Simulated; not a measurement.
# How does a perpendicular field change the gap of a stack? 1T-CdF2 5 layers, AA; honeycomb SiC 3 layers, AA'; and others

A field along the normal shifts the electron levels of the layers of a stack against each other, which can narrow the gap. How much does it do so in these stacks?

How it was computed: unnamed code, plane waves with PAW datasets (the program's set soft_2), functional as listed. Cell and atoms are relaxed without field and then held; the field is the one outside the slab, along the direction from the lower to the upper layer, with a dipole correction. It raises electron energies on the upper side; 18 Å of vacuum. The vacuum step is the upper level less the lower, without field. Each gap is the smaller of those found on the symmetry path and on the k-mesh.

Results:

```tsv
stack	functional	outer atoms apart (Å)	vacuum step (eV)	gap, no field (eV)	largest field (V/Å)	gap there (eV)	mean slope (eV per V/Å)
1T-CdF2 5 layers, AA	PBE-D3(BJ)	19.0	0.00	3.23	0.3	1.44	−5.95
F-CC-F chair bilayer, AB	PBE-D3(BJ)	9.2	0.00	3.09	0.35	2.32	−2.19
WSi2P4 bilayer, AB	r2SCAN-D4	22.0	+0.02	0.91	0.25	0.53	−1.50
WSi2N4 bilayer, AB	PBE-D4	17.0	−0.15	2.23	0.25	1.97	−1.04
H-type WS2 bilayer, AA'	r2SCAN-D4	9.4	0.00	1.54	0.35	1.27	−0.76
honeycomb SiC 4 layers, AA'	PBE-D3(BJ)	7.2	0.00	1.13	0.3	1.12	−0.04
honeycomb SiC 3 layers, AA'	PBE-D3(BJ)	4.9	0.00	2.01	0.3	2.01	0.00
```

**Reading.** The mean slope runs from −5.95 (1T-CdF2 5 layers, AA) to 0.00 eV per V/Å (honeycomb SiC 3 layers, AA'). The gap changes by under 0.02 eV in 2 of 7. Unscreened, electron energies at the outer atoms would part by the field times their distance, 19.0 eV per V/Å for 1T-CdF2 5 layers, AA; its mean slope is 31 % of that, as the stack screens the field and band edges need not sit on the outer layers.

What the numbers leave out: The change need not be linear, and the largest fields differ between rows. Functionals are mixed. Spin-orbit coupling is left out; slopes are formed before rounding. Magnetic stacks, RPBE runs, gaps under 0.3 eV, affinities under 2.5 eV (where a strong field can spill charge into the vacuum) and elements from Hg on are not in this series. A stack with a vacuum step answers the two signs of the field differently. The table is a selection: not every member that was run is listed.

Measured cost of this study's runs, whether or not they are used above:

| run | level | formula | atoms | k-mesh | cutoff | hardware | runs | wall time |
| --- | --- | --- | --- | --- | --- | --- | --- | --- |
| cell relaxation | PBE-D3(BJ) | CdF2 | 15 | 12×12×1 | 420 eV | 4 threads of Arm Neoverse V1, shared host | 1 | 14 min |
| SCF, bands and DOS | PBE-D3(BJ) | CdF2 | 15 | 18×18×1 | 420 eV | 4 threads of Arm Neoverse V1, shared host | 2 | 2.4 to 2.6 min each |
| SCF and bands | PBE-D3(BJ) | CdF2 | 15 | 18×18×1 | 420 eV | 4 threads of Arm Neoverse V1, shared host | 4 | 2.1 min each |
| relaxation of atoms | PBE-D3(BJ) | CdF2 | 15 | 12×12×1 | 420 eV | 4 threads of Arm Neoverse V1, shared host | 2 | 86 s each |
| cell relaxation | PBE-D3(BJ) | CF | 8 | 18×18×1 | 420 eV | 4 threads of Arm Neoverse N1, shared host | 1 | 3.5 min |
| SCF, bands and DOS | PBE-D3(BJ) | CF | 8 | 24×24×1 | 420 eV | 4 threads of Arm Neoverse N1, shared host | 2 | 77 to 91 s each |
| SCF and bands | PBE-D3(BJ) | CF | 8 | 24×24×1 | 420 eV | 4 threads of Arm Neoverse N1, shared host | 4 | 44 to 46 s each |
| SCF | LDA | CF | 8 | 12×12×1 | 420 eV | 4 threads of Arm Neoverse N1, overloaded host | 2 | 13 to 14 s each |
| SCF | PBE | CF | 8 | 12×12×1 | 420 eV | 4 threads of Arm Neoverse N1, overloaded host | 2 | 13 s each |
| SCF | r2SCAN | CF | 8 | 12×12×1 | 500 eV | 4 threads of Arm Neoverse N1, overloaded host | 1 | 36 s |
| SCF | r2SCAN | CF | 8 | 12×12×1 | 500 eV | 4 threads of Arm Neoverse N1, shared host | 1 | 34 s |
| SCF | HSE06 | CF | 8 | 12×12×1 | 420 eV | 4 threads of Arm Neoverse N1, overloaded host | 2 | 3.9 to 4 min each |
| cell relaxation | r2SCAN-D4 | Si2P4W | 14 | 12×12×1 | 500 eV | 4 threads of Arm Neoverse V2, shared host | 1 | 11 min |
| SCF, bands and DOS | r2SCAN-D4 | Si2P4W | 14 | 18×18×1 | 500 eV | 4 threads of Arm Neoverse V2, shared host | 2 | 2.2 to 2.7 min each |
| SCF and bands | r2SCAN-D4 | Si2P4W | 14 | 18×18×1 | 500 eV | 4 threads of Arm Neoverse V2, shared host | 4 | 99 s to 2.1 min each |
| relaxation of atoms | r2SCAN-D4 | Si2P4W | 14 | 12×12×1 | 500 eV | 4 threads of Arm Neoverse V2, shared host | 2 | 1.9 to 2 min each |
| cell relaxation | PBE-D4 | Si2WN4 | 14 | 12×12×1 | 420 eV | 4 threads of Intel Xeon 6975P-C (Granite Rapids), shared host | 1 | 89 s |
| SCF, bands and DOS | PBE-D4 | Si2WN4 | 14 | 18×18×1 | 420 eV | 4 threads of Intel Xeon 6975P-C (Granite Rapids), shared host | 2 | 41 to 42 s each |
| SCF and bands | PBE-D4 | Si2WN4 | 14 | 18×18×1 | 420 eV | 4 threads of Intel Xeon 6975P-C (Granite Rapids), shared host | 4 | 16 to 18 s each |
| SCF and bands | PBE, spin-orbit | Si2WN4 | 14 | 12×12×1 | 420 eV | 4 threads of Intel Xeon 6975P-C (Granite Rapids), shared host | 2 | 75 to 92 s each |
| cell relaxation | r2SCAN-D4 | WS2 | 6 | 12×12×1 | 500 eV | 4 threads of Arm Neoverse V1, shared host | 1 | 87 s |
| SCF, bands and DOS | r2SCAN-D4 | WS2 | 6 | 18×18×1 | 500 eV | 4 threads of Arm Neoverse V1, shared host | 2 | 44 to 49 s each |
| SCF and bands | r2SCAN-D4 | WS2 | 6 | 18×18×1 | 500 eV | 4 threads of Arm Neoverse V1, shared host | 4 | 31 to 32 s each |
| relaxation of atoms | r2SCAN-D4 | WS2 | 6 | 12×12×1 | 500 eV | 4 threads of Arm Neoverse V1, shared host | 2 | 32 s each |
| SCF | LDA | WS2 | 6 | 6×6×1 | 420 eV | 4 threads of Arm Neoverse V1, shared host | 2 | 2.3 s each |
| SCF | PBE | WS2 | 6 | 6×6×1 | 420 eV | 4 threads of Arm Neoverse V1, shared host | 2 | 2.2 to 2.3 s each |
| SCF | r2SCAN | WS2 | 6 | 6×6×1 | 500 eV | 4 threads of Arm Neoverse V1, shared host | 2 | 5.8 to 6 s each |
| SCF | HSE06 | WS2 | 6 | 6×6×1 | 420 eV | 4 threads of Arm Neoverse V1, shared host | 2 | 31 s each |
| cell relaxation | PBE-D3(BJ) | SiC | 6 to 8 | 12×12×1 | 420 eV | 2 threads of Arm Neoverse N1, shared host | 2 | 2.9 to 4.9 min each |
| SCF, bands and DOS | PBE-D3(BJ) | SiC | 6 to 8 | 18×18×1 | 420 eV | 2 threads of Arm Neoverse N1, shared host | 2 | 24 to 37 s each |
| SCF and bands | PBE-D3(BJ) | SiC | 6 to 8 | 18×18×1 | 420 eV | 2 threads of Arm Neoverse N1, shared host | 8 | 28 to 43 s each |

[Logs are printed without paths, hosts, clocks, repeated set-up lines and the standing remarks that a program may print on its own settings, such as how far it seeks lower states.]
